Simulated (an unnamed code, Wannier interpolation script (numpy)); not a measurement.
## 1 ML Co on Re(0001), hcp site, 2 substrate layers: intrinsic Hall effects

Wanted: a Wannier model of 1 ML Co on Re(0001), hcp site, 2 substrate layers with spin–orbit coupling, checked against the run, and its Hall response.

Main program and level: unnamed code; PBE, plane waves, spinors with spin–orbit coupling; Wannier interpolation.

## Step 1: Set-up

The cell holds 3 atoms: 2 Re and 1 Co. Cell: a = 2.761 Å, b = 2.761 Å, c = 18.322 Å, α = 90.0°, β = 90.0°, γ = 120.0°. pseudomorphic film on a typed substrate lattice, hard-sphere layer spacings, unrelaxed, 14 A of vacuum. Vacuum lies along c.

 

## Step 2: Self-consistent run

Without spin–orbit coupling the anomalous Hall conductivity of a collinear magnet vanishes, so the run uses two-component states. It also sets the energy scale for the windows of the Wannier step. With the coupling on, the direction of the moments lowers the symmetry and decides which components may be finite. A path through the zone is solved too, as a test for the model.

Starting order: parallel moments, majority spin along (0.00, 0.00, 1.00).

input.yaml reads:

```yaml
crystal:
  lattice:
    - [2.7608, 0.0, 0.0]
    - [-1.3804, 2.390923, 0.0]
    - [0.0, 0.0, 18.321546]
  atoms:
    - { symbol: Re, position: [0.0, 0.0, 0.382064] }
    - { symbol: Re, position: [0.666667, 0.333333, 0.503729] }
    - { symbol: Co, position: [0.0, 0.0, 0.617936], spin: 2.0, spin_axis: [0.0, 0.0, 1.0] }
kpoints:
  mp_grid: { grid: [7, 7, 1] }
  band_path:
    path:
      - [0.0, 0.0, 0.0]
      - [0.4999999949, 6.8e-09, 0.0]
      - [0.3333333299, 0.3333333436, 0.0]
      - [0.0, 0.0, 0.0]
    npoints: 15
scf:
  occupations: { method: fermi_dirac, width: 0.05 }
  n_extra_bands: 33
  max_iter: 120
hamiltonian:
  xc: pbe
  pseudopotentials: { kind: nc_fr }
magnetization:
  noncollinear: true
  spin_orbit: true
basis:
  ecutwfc: 910.0
output:
  write_bands: true
  eigenvalues: true
checkpoint:
  write: ck
```

Started as:

```
$ dft run input.yaml --threads 4 --pin off --max-ram 9216MiB --backend cpu --events-out ev --progress --plain --runs-dir out
```

Numbers of over 12 decimals in the logs are rounded to 6 here.

What it wrote:

```text
Warning: the atoms were moved onto the symmetric positions of the space group found under crystal.symmetry.tolerance 1.0e-5 (fractional; no operation is sought that the atoms, as they stand in a round, miss by more than twice it, and no atom is moved by as much as it), and the run uses the moved positions. Before a round's move an operation carried an atom to 1.84e-6 Å from where it should land, the largest such dist [...]
Warning: basis.ecutwfc = 910 eV is below the records' recommended 1306.14654 eV, and the density's cutoff is lower with it unless basis.ecutrho_ratio is high enough to keep the records' density cutoff: compare with a run at a higher cutoff
scf.n_extra_bands = 33 over 47 filled bands (N_el = 47.0): the run solves 80 bands
Engine: dft, aarch64-unknown-linux-gnu
Pseudopotentials: kind: nc_fr
Pseudopotential: Re, nc_fr, valence charge 15, recommended cutoff 979.609905 eV (normal), Re.nc_fr.paw (PseudoDojo's, or run here from an input of PseudoDojo's: the run reads no file of this project's for it)
Pseudopotential: Co, nc_fr, valence charge 17, recommended cutoff 1306.14654 eV (normal), Co.nc_fr.paw (PseudoDojo's, or run here from an input of PseudoDojo's: the run reads no file of this project's for it)
Functional definition: PBE
  parameter kappa = 0.804
  parameter beta = 0.066725
  exchange = pbe_x(kappa = kappa, mu = beta*pi^2/3)
  correlation = pbe_c(beta = beta)
Crystal: 3 atoms, lattice volume = 120.938 Å³
Basis set: ecut = 910 eV, 7555 PW (Γ)
Bands: 80, of which v1, the nominal top of the filled ones, is band 47 counted from 1 (46 counted from 0)
Symmetry: 3 space group operations + 3 with time reversal
Magnetic group: BNS 156.51 (UNI 1281), of the structure as read, at distance tolerance 4.9e-5 Å
k-points: 12 of 49 (time reversal used)
Projection manifold: j_resolved (fully-relativistic pseudo-atomic orbitals)
Non-local potential: Re, projectors of the file, l = 0: 2, l = 1: 4, l = 2: 4, l = 3: 4
Non-local potential: Co, projectors of the file, l = 0: 2, l = 1: 4, l = 2: 4
Initial density: superposition of atomic densities (neutral atoms: chi_scale 0, normalization atom)
Starting moments: Σ|m| = 2 μB on 1 of 3 sites
Initial wavefunctions: pseudopotential atomic-orbital guess
Functional: x = pbe(κ = 0.804, μ = 0.219515), c = pbe(β = 0.066725)
SCF iter   1: F=—  HF=-8894.625456 eV  |F-HF|=—  |Δ(HF+E_count)|=         —  Δρ=9.22e-2  dr2=3.30e1  dr2_m=1.88e0  ethr=3.10e-3  |M|=9.67e-1 ∫|m|=1.08e0 μB  |m|>n=1.0e-1 m-floor=1.0e-1 τ_xc=0.0e0 mc-row=1.0e-1  β_m=0.30  ⟨swp⟩=11.9  Hψ=7235  notcnv=0  defer=217
preconditioner: auto → none  [metal: Δε(μ)=0.008 eV  Ē_g=10.868 eV  σ=0.050 eV  W_gap=0.04  n_scr=12 (ndim 8)  ℏωp=16.2 eV  f_vac=0.553  D(μ)=3.34/eV (n_scr^D=12)  sad-step TF]
SCF iter   2: F=—  HF=-8894.739261 eV  |F-HF|=—  |Δ(HF+E_count)|=   1.14e-1  Δρ=1.20e-1  dr2=5.53e1  dr2_m=4.63e-1  ethr=3.10e-3  |M|=1.84e0 ∫|m|=2.14e0 μB  |m|>n=4.8e-2 m-floor=4.9e-2 τ_xc=2.2e-3 mc-row=4.9e-2 uncertified=22  β_m=1.00  ⟨swp⟩=3.8  Hψ=1941  notcnv=0  defer=270
SCF iter   3: F=—  HF=-8896.338695 eV  |F-HF|=—  |Δ(HF+E_count)|=    1.60e0  Δρ=1.20e-1  dr2=7.35e1  dr2_m=2.20e0  ethr=3.10e-3  |M|=5.74e-1 ∫|m|=7.96e-1 μB  |m|>n=5.8e-2 m-floor=5.8e-2 τ_xc=2.7e-3 mc-row=5.8e-2 uncertified=665  β_m=0.30  ⟨swp⟩=4.2  Hψ=2087  notcnv=0  defer=248
SCF iter   4: F=—  HF=-8894.341530 eV  |F-HF|=—  |Δ(HF+E_count)|=    2.00e0  Δρ=6.13e-2  dr2=5.35e1  dr2_m=1.74e-1  ethr=3.10e-3  |M|=1.16e0 ∫|m|=1.34e0 μB  |m|>n=3.9e-2 m-floor=4.1e-2 τ_xc=2.2e-3 mc-row=4.1e-2 uncertified=1258  β_m=0.30  ⟨swp⟩=3.9  Hψ=1604  notcnv=0  defer=272
SCF iter   5: F=—  HF=-8893.498407 eV  |F-HF|=—  |Δ(HF+E_count)|=   8.43e-1  Δρ=4.83e-2  dr2=2.49e1  dr2_m=3.03e-1  ethr=3.10e-3  |M|=1.72e0 ∫|m|=2.01e0 μB  |m|>n=2.3e-2 m-floor=3.0e-2 τ_xc=2.4e-3 mc-row=3.0e-2 uncertified=2302  β_m=1.00  ⟨swp⟩=3.0  Hψ=1264  notcnv=0  defer=277
SCF iter   6: F=—  HF=-8893.028753 eV  |F-HF|=—  |Δ(HF+E_count)|=   4.70e-1  Δρ=9.77e-3  dr2=4.32e-2  dr2_m=1.50e-2  ethr=3.10e-3  |M|=1.72e0 ∫|m|=2.01e0 μB  |m|>n=2.8e-4 m-floor=2.8e-4 τ_xc=4.0e-3 mc-row=2.8e-4 uncertified=63  β_m=0.30  ⟨swp⟩=2.0  Hψ=1185  notcnv=0  defer=270
SCF iter   7: F=—  HF=-8893.035170 eV  |F-HF|=—  |Δ(HF+E_count)|=   6.42e-3  Δρ=9.18e-3  dr2=2.90e-1  dr2_m=2.38e-2  ethr=9.18e-5  |M|=1.66e0 ∫|m|=1.95e0 μB  |m|>n=0.0e0 m-floor=0.0e0 τ_xc=6.9e-3 mc-row=0.0e0 uncertified=27643  β_m=0.30  ⟨swp⟩=3.3  Hψ=1628  notcnv=0  defer=264
SCF iter   8: F=—  HF=-8893.032925 eV  |F-HF|=—  |Δ(HF+E_count)|=   2.24e-3  Δρ=4.30e-3  dr2=1.21e-3  dr2_m=5.47e-3  ethr=9.18e-5  |M|=1.71e0 ∫|m|=2.01e0 μB  |m|>n=8.6e-3 m-floor=1.7e-2 τ_xc=8.4e-3 mc-row=1.7e-2 uncertified=29677  β_m=1.00  ⟨swp⟩=1.3  Hψ=719  notcnv=0  defer=264
SCF iter   9: F=—  HF=-8893.037972 eV  |F-HF|=—  |Δ(HF+E_count)|=   5.05e-3  Δρ=1.77e-3  dr2=6.83e-3  dr2_m=9.80e-4  ethr=2.58e-6  |M|=1.73e0 ∫|m|=2.04e0 μB  |m|>n=0.0e0 m-floor=0.0e0 τ_xc=1.0e-2 mc-row=0.0e0 uncertified=22542  β_m=0.30  ⟨swp⟩=2.9  Hψ=1628  notcnv=0  defer=264
SCF iter  10: F=—  HF=-8893.038113 eV  |F-HF|=—  |Δ(HF+E_count)|=   1.41e-4  Δρ=1.38e-3  dr2=8.07e-4  dr2_m=7.06e-4  ethr=2.58e-6  |M|=1.72e0 ∫|m|=2.03e0 μB  |m|>n=4.1e-5 m-floor=4.1e-5 τ_xc=1.2e-2 mc-row=4.1e-5 uncertified=27825  β_m=0.30  ⟨swp⟩=2.0  Hψ=915  notcnv=0  defer=264
[...]
spin-set hold released at iteration 10 (site moments contracting): the magnetisation degrees of freedom join the quasi-Newton model from the next iteration; the mixer history was flushed
[...]
SCF iter  16: F=—  HF=-8893.038967 eV  |F-HF|=—  |Δ(HF+E_count)|=   2.12e-4  Δρ=2.40e-4  dr2=2.32e-5  dr2_m=2.16e-5  ethr=5.25e-8  |M|=1.73e0 ∫|m|=2.05e0 μB  |m|>n=5.8e-6 m-floor=5.8e-6 τ_xc=1.7e-2 mc-row=5.8e-6 uncertified=10386  β_m=0.16  ⟨swp⟩=3.0  Hψ=1474  notcnv=0  defer=264
SCF iter  17: F=—  HF=-8893.038977 eV  |F-HF|=—  |Δ(HF+E_count)|=   9.42e-6  Δρ=1.95e-4  dr2=1.87e-5  dr2_m=7.77e-6  ethr=4.93e-8  |M|=1.74e0 ∫|m|=2.05e0 μB  |m|>n=1.2e-5 m-floor=1.2e-5 τ_xc=1.8e-2 mc-row=1.2e-5 uncertified=15688  β_m=0.36  ⟨swp⟩=2.2  Hψ=1058  notcnv=0  defer=264
SCF iter  18: F=—  HF=-8893.038975 eV  |F-HF|=—  |Δ(HF+E_count)|=   1.22e-6  Δρ=1.33e-4  dr2=3.01e-5  dr2_m=5.15e-6  ethr=3.97e-8  |M|=1.74e0 ∫|m|=2.05e0 μB  |m|>n=0.0e0 m-floor=0.0e0 τ_xc=1.9e-2 mc-row=0.0e0 uncertified=5396  β_m=0.36  ⟨swp⟩=2.2  Hψ=1184  notcnv=0  defer=264
SCF iter  19: F=—  HF=-8893.038975 eV  |F-HF|=—  |Δ(HF+E_count)|=   1.44e-7  Δρ=8.94e-5  dr2=1.23e-5  dr2_m=2.28e-6  ethr=3.97e-8  |M|=1.74e0 ∫|m|=2.05e0 μB  |m|>n=0.0e0 m-floor=0.0e0 τ_xc=1.9e-2 mc-row=0.0e0 uncertified=825  β_m=0.59  ⟨swp⟩=1.6  Hψ=746  notcnv=0  defer=264
SCF iter  20: F=—  HF=-8893.038976 eV  |F-HF|=—  |Δ(HF+E_count)|=   6.49e-7  Δρ=4.60e-5  dr2=7.87e-6  dr2_m=5.91e-7  ethr=2.62e-8  |M|=1.74e0 ∫|m|=2.06e0 μB  |m|>n=0.0e0 m-floor=0.0e0 τ_xc=1.9e-2 mc-row=0.0e0 uncertified=82  β_m=0.50  ⟨swp⟩=1.8  Hψ=832  notcnv=0  defer=264
SCF iter  21: F=—  HF=-8893.038976 eV  |F-HF|=—  |Δ(HF+E_count)|=   1.28e-7  Δρ=4.35e-5  dr2=1.27e-5  dr2_m=4.31e-7  ethr=1.67e-8  |M|=1.74e0 ∫|m|=2.06e0 μB  |m|>n=0.0e0 m-floor=0.0e0 τ_xc=1.9e-2 mc-row=0.0e0 uncertified=127  β_m=0.36  ⟨swp⟩=2.0  Hψ=904  notcnv=0  defer=264
SCF iter  22: F=—  HF=-8893.038976 eV  |F-HF|=—  |Δ(HF+E_count)|=   2.28e-7  Δρ=6.48e-6  dr2=4.51e-8  dr2_m=1.34e-8  ethr=2.13e-10  |M|=1.74e0 ∫|m|=2.05e0 μB  |m|>n=0.0e0 m-floor=0.0e0 τ_xc=1.9e-2 mc-row=0.0e0 uncertified=209  β_m=0.51  ⟨swp⟩=18.4  Hψ=6761  notcnv=0
SCF iter  23: F=—  HF=-8893.038976 eV  |F-HF|=—  |Δ(HF+E_count)|=   7.79e-9  Δρ=4.32e-6  dr2=1.29e-7  dr2_m=4.18e-9  ethr=9.59e-11  |M|=1.74e0 ∫|m|=2.05e0 μB  |m|>n=0.0e0 m-floor=0.0e0 τ_xc=1.9e-2 mc-row=0.0e0 uncertified=128  β_m=0.47  ⟨swp⟩=5.0  Hψ=2503  notcnv=0  recentre
SCF iter  24: F=—  HF=-8893.038976 eV  |F-HF|=—  |Δ(HF+E_count)|=   1.00e-8  Δρ=1.01e-5  dr2=2.30e-7  dr2_m=1.63e-8  ethr=9.59e-11  |M|=1.74e0 ∫|m|=2.06e0 μB  |m|>n=0.0e0 m-floor=0.0e0 τ_xc=1.9e-2 mc-row=0.0e0 uncertified=122  β_m=0.32  ⟨swp⟩=2.0  Hψ=977  notcnv=0
SCF iter  25: F=-8893.038976 eV  HF=-8893.038976 eV  |F-HF|=1.72e-9  |Δ(HF+E_count)|=   1.25e-8  Δρ=1.75e-6  dr2=2.90e-9  dr2_m=9.51e-10  ethr=9.59e-11  |M|=1.74e0 ∫|m|=2.06e0 μB  |m|>n=0.0e0 m-floor=0.0e0 τ_xc=1.9e-2 mc-row=0.0e0 uncertified=98  ⟨swp⟩=4.7  Hψ=2887  notcnv=0
SCF 1 converged in 25 iterations: F = -8893.038976 eV  dr2 = 2.90e-9
NSCF: frozen V_eff on 46 k-points
SCF converged after 25 iterations
Magnetization: |M| = 1.7381 μB,  M = (-0.0000, -0.0000, +1.7381) μB
Absolute magnetization: 2.0550 μB (∫|m|)
  site 0: m = (-0.0000, +0.0000, +0.0956) μB, |m| = 0.0956 μB  (R = 1.13 Å)
  site 1: m = (-0.0000, +0.0000, +0.0290) μB, |m| = 0.0290 μB  (R = 1.09 Å)
  site 2: m = (-0.0000, +0.0000, +1.6680) μB, |m| = 1.6680 μB  (R = 1.09 Å)
Free energy (F): -8893.038976 eV
Harris-Foulkes:  -8893.038976 eV  (|F-HF|=1.72e-9)
Internal energy: -8893.005930 eV  (E = F + TS)
E sigma→0 (E₀):  -8893.022453 eV
Entropy (-TS):   -0.033046 eV (-11.015 meV/atom)
Fermi energy:    4.607052 eV
--- Per-component energies (eV) ---
  E_band       = -1211.399238
  E_kinetic    = 3136.069213
  E_local      = -45298.749762  (includes V_loc(G=0)·N_el)
  E_nonlocal   = -312.586509
  E_hartree    = 21260.777147
  E_xc         = -1702.514796
  E_vxc        = -1257.682974  (∫ρ·V_xc dr)
  E_ewald      = 14023.998776
  E_smearing   = -0.033046  (= −TS)
  E_closure    = 0.000000  (closes the sum)
  Σ components = -8893.038976   (vs F -8893.038976, Δ=0.00e0)
--- Band table (eV; the first three rows and the last of 12) ---
  k-point 0: bands = [... 43 lower, 3.6666, 3.7037, 3.8397, 3.8941, 3.9537, 4.1286, 4.1410, 4.8101, ... 29 higher]
  k-point 1: bands = [... 43 lower, 3.6625, 3.8448, 3.9372, 3.9734, 4.0752, 4.2375, 4.3602, 4.4522, ... 29 higher]
  k-point 2: bands = [... 43 lower, 3.7811, 3.9465, 4.2489, 4.4316, 4.6656, 4.9813, 5.1317, 5.5275, ... 29 higher]
  k-point 11: bands = [... 43 lower, 3.6936, 3.8005, 3.9243, 4.6012, 5.4733, 5.6025, 5.9717, 6.1604, ... 29 higher]
```

Run time: 3.6 min. Hardware: 4 threads of Arm Neoverse N1, shared host; peak memory 2.2 GiB.

In the SCF lines HF is the Harris–Foulkes energy and dr2 the Hartree energy of the density residual, in eV; the loop may stop once dr2 is under the threshold and the program's other checks hold. Hψ counts applications of the Hamiltonian.

This step gave:

```
Fermi energy  : 4.607 eV
magnetization : 1.738 μB
```

Spin moment about the atom, smooth weight 0.5 Å wide by atom:

| atom | x (μB) | y (μB) | z (μB) | size |
| --- | --- | --- | --- | --- |
| Re1 | 0.00 | 0.00 | 0.09 | 0.09 |
| Re2 | 0.00 | 0.00 | 0.03 | 0.03 |
| Co3 | 0.00 | 0.00 | 1.57 | 1.57 |

The run ends ferromagnetic, in the typed pattern.

The cutoff lies under the one recommended for these potentials, to save time; total energies need not be converged at it.

## Step 3: The Wannier set

Hall sums need up to millions of k-points, far too many to solve directly. Wannier functions carry the Hamiltonian from a coarse mesh to any point. States in the frozen window are kept exactly on the mesh, and the wide outer window gives the s and p orbitals states to project on.

Trial orbitals: Re 6s, Re 6p, Re 5d, Co 4s, Co 4p and Co 3d (54 spinor functions). The windows are counted from the Fermi energy of the run before: outer to 38.0 eV above it, frozen to 2.0 eV.

input.yaml, the sections that differ from step 2:

```yaml
kpoints:
  mp_grid: { grid: [7, 7, 1] }
checkpoint:
  read: ck
  post_process_only: true
output:
  wannier:
    kmesh: [5, 5, 1]
    projections:
      - { species: Re, l: s, shell: 6 }
      - { species: Re, l: p, shell: 6 }
      - { species: Re, l: d, shell: 5 }
      - { species: Co, l: s, shell: 4 }
      - { species: Co, l: p, shell: 4 }
      - { species: Co, l: d, shell: 3 }
    seedname: w
    disentanglement:
      window: [-4.41, 42.61]
      frozen_window: [-4.41, 6.61]
      conv_tol: 1.0e-07
      mix: 1.0
    minimise: true
    conv_tol: 1.0e-05
    max_iter: 1500
    write_tb: true
    ahc: { kmesh: [20, 20, 1], sigma_tolerance_s_per_cm: 25.0 }
# crystal, scf, hamiltonian, magnetization, basis: as in step 2
```

What it wrote:

```text
[...]
Re: the file doesn't list 6p, so it is added from the neutral free atom
Co: the file doesn't list 4p, so it is added from the neutral free atom
[...]
Crystal: 3 atoms, lattice volume = 120.938 Å³
Basis set: ecut = 910 eV, 7555 PW (Γ)
Bands: 80, of which v1, the nominal top of the filled ones, is band 47 counted from 1 (46 counted from 0)
Symmetry: 3 space group operations + 3 with time reversal
[...]
k-points: 12 of 49 (time reversal used)
Projection manifold: j_resolved (fully-relativistic pseudo-atomic orbitals)
[...]
Stability of the state it starts from, as read at its close in the noncollinear treatment: not read negative (Ritz values of 1 − χ₀K, real part plus size of imaginary part, from 0.54 to 0.56, by its mixing steps under the symmetry group of the SCF that read it)
Starting moments: Σ|m| = 2 μB on 1 of 3 sites; this step starts from the density that it was given
[...]
NSCF: frozen V_eff on 12 k-points
SCF 1: post-processed at a frozen density
[...]
WARN: eigensolver did not converge (k=2): 2 band(s) unlocked after 2 eigensolves, warm-restarted (20 sweeps on the last) at ethr=4.68e-12 eV (storage-precision floor; scheduled 1.00e-12 eV) (lowest unlocked band 78, counted from 0; max residual 1.47e-4 eV among the unlocked bands, 1.47e-4 eV over every band; other slots of this pass that fall short are told together in one closing line; warning suppressed until the next SCF loop or pass starts)
WARN: eigensolver did not converge in 4 slots of this pass, the one above among them; of largest residual over every band (k=3): 2 band(s) unlocked (lowest unlocked band 78, counted from 0; max residual 2.47e-4 eV among the unlocked bands, 2.47e-4 eV over every band); of lowest unlocked band (k=2): band 78
the Wannier pass solved 9 of the 25 points of its mesh, and has the states at the others by symmetry: states obtained by the crystal's operations at points that were solved too leave a residual of 4.26e-13 eV (read by the count's bands and the next), within 1.11e-5 eV
[...]
post-processed at a frozen density (a non-self-consistent diagonalisation pass)
Frozen density: held to its close (this run's Kohn–Sham map moves it by 1.008 times the closing residual that it is held to, a close tighter than 2.5e-8 e/Å³ being held as that figure; up to 4 times is held)
Magnetization: |M| = 1.7381 μB,  M = (-0.0000, -0.0000, +1.7381) μB
Absolute magnetization: 2.0550 μB (∫|m|)
  site 0: m = (+0.0000, +0.0000, +0.0956) μB, |m| = 0.0956 μB  (R = 1.13 Å)
  site 1: m = (+0.0000, +0.0000, +0.0290) μB, |m| = 0.0290 μB  (R = 1.09 Å)
  site 2: m = (+0.0000, -0.0000, +1.6680) μB, |m| = 1.6680 μB  (R = 1.09 Å)
Free energy (F): -8893.038976 eV
[...]
Internal energy: -8893.005930 eV  (E = F + TS)
E sigma→0 (E₀):  -8893.022453 eV
Entropy (-TS):   -0.033046 eV (-11.015 meV/atom)
Fermi energy:    4.607052 eV
[...]
--- Band table (eV; the first three rows and the last of 12) ---
  k-point 0: bands = [... 43 lower, 3.6666, 3.7037, 3.8397, 3.8941, 3.9537, 4.1286, 4.1410, 4.8101, ... 29 higher]
  k-point 1: bands = [... 43 lower, 3.6625, 3.8448, 3.9372, 3.9734, 4.0752, 4.2375, 4.3602, 4.4522, ... 29 higher]
  k-point 2: bands = [... 43 lower, 3.7811, 3.9465, 4.2489, 4.4316, 4.6656, 4.9813, 5.1317, 5.5275, ... 29 higher]
  k-point 11: bands = [... 43 lower, 3.6936, 3.8005, 3.9243, 4.6012, 5.4733, 5.6025, 5.9717, 6.1604, ... 29 higher]
Wannier search: line search 1 of at most 1500: gauge-dependent spread (as the search counts it) 63.5013847 Å², largest recent change 5.8e0 Å² and fall left 3.0e1 Å² against conv_tol 1.0e-5 Å², 0 stops escaped
WARN: <dir> 460 periodic images of 450 elements of H(R) lie 4.88e-4 to 1.95e-3 Å beyond their element's nearest image, near the 9.77e-4 Å window within which an element is shared among its images; whether they share it moves the interpolated H(k) by 4.9e-2 eV (Frobenius norm, root mean square over the Brillouin zone); at the model's own mesh points H(k) does not change
```

Elapsed: 17 min, on 4 threads; peak memory 5.4 GiB; 66 min of CPU time.

This step gave:

```yaml
gauge_invariant_spread: 45.39 Å²
total_spread: 53.05 Å²
line_searches_of_the_spread: 58
subspace_iterations: 2299
mean_miss_of_frozen_states_between_mesh_points: 0.009658 eV
```

w.ahc.toml

```text
mesh = [20, 20, 1]
sigma_tolerance_s_per_cm = 25.0
# the errors of sigma are of its sum over the zone: they say nothing of the Wannier model that is summed
dis_n_iter = 2299
dis_converged = true
minimise_n_iter = 58
minimise_converged = true
minimise_end = "settled"
b_vectors_match_mmn = true
fermi_source = "both-meshes"

[[fermi]]
fermi_ev = 4.5995
sigma_source = "wannier-interpolation"
sigma_s_per_cm = [1.0431, 1.0701, -65.2598]

[fermi.scan]
fermi_ev = 4.5995
bz_sum = "stratified"
sigma_s_per_cm = [1.0431, 1.0701, -65.2598]
sigma_error_s_per_cm = [0.8996, 1.0964, 10.9425]
stratified_sigma_s_per_cm = [1.0431, 1.0701, -65.2598]
stratified_standard_error_s_per_cm = [0.8996, 1.0964, 10.9425]
near_crossing_error_s_per_cm = 24.8099
filled_states_min_max = [20, 27]
cells_refined = 31

[fermi.scan.terms_ang2]
omega_bar = [0.0003, 0.0008, 0.0197]
d_a = [-0.0055, -0.0061, -0.0071]
d_d = [0.0000, 0.0000, 0.3116]
```

The run warns that some states missed the solver's threshold; the test on the path below shows whether that reached the model.

(Continued in part 2 of 2.)

[Logs and program files are shortened in this print: banners, set-up blocks, solver, clock and traceback lines can be left out without a mark of their own.]

[Logs are printed without paths, hosts, clocks, repeated set-up lines and the standing remarks that a program may print on its own settings, such as how far it seeks lower states.]

[Hosts, paths, dates, database ids (printed as entryN), source tags and the programs' standing remarks are cut or masked in the printed files.]

[Where a cell is said to come from a database of computed structures, the database is the Materials Project.]

[Lattice constants of own cells that a recipe calls measured were typed without a cited source.]
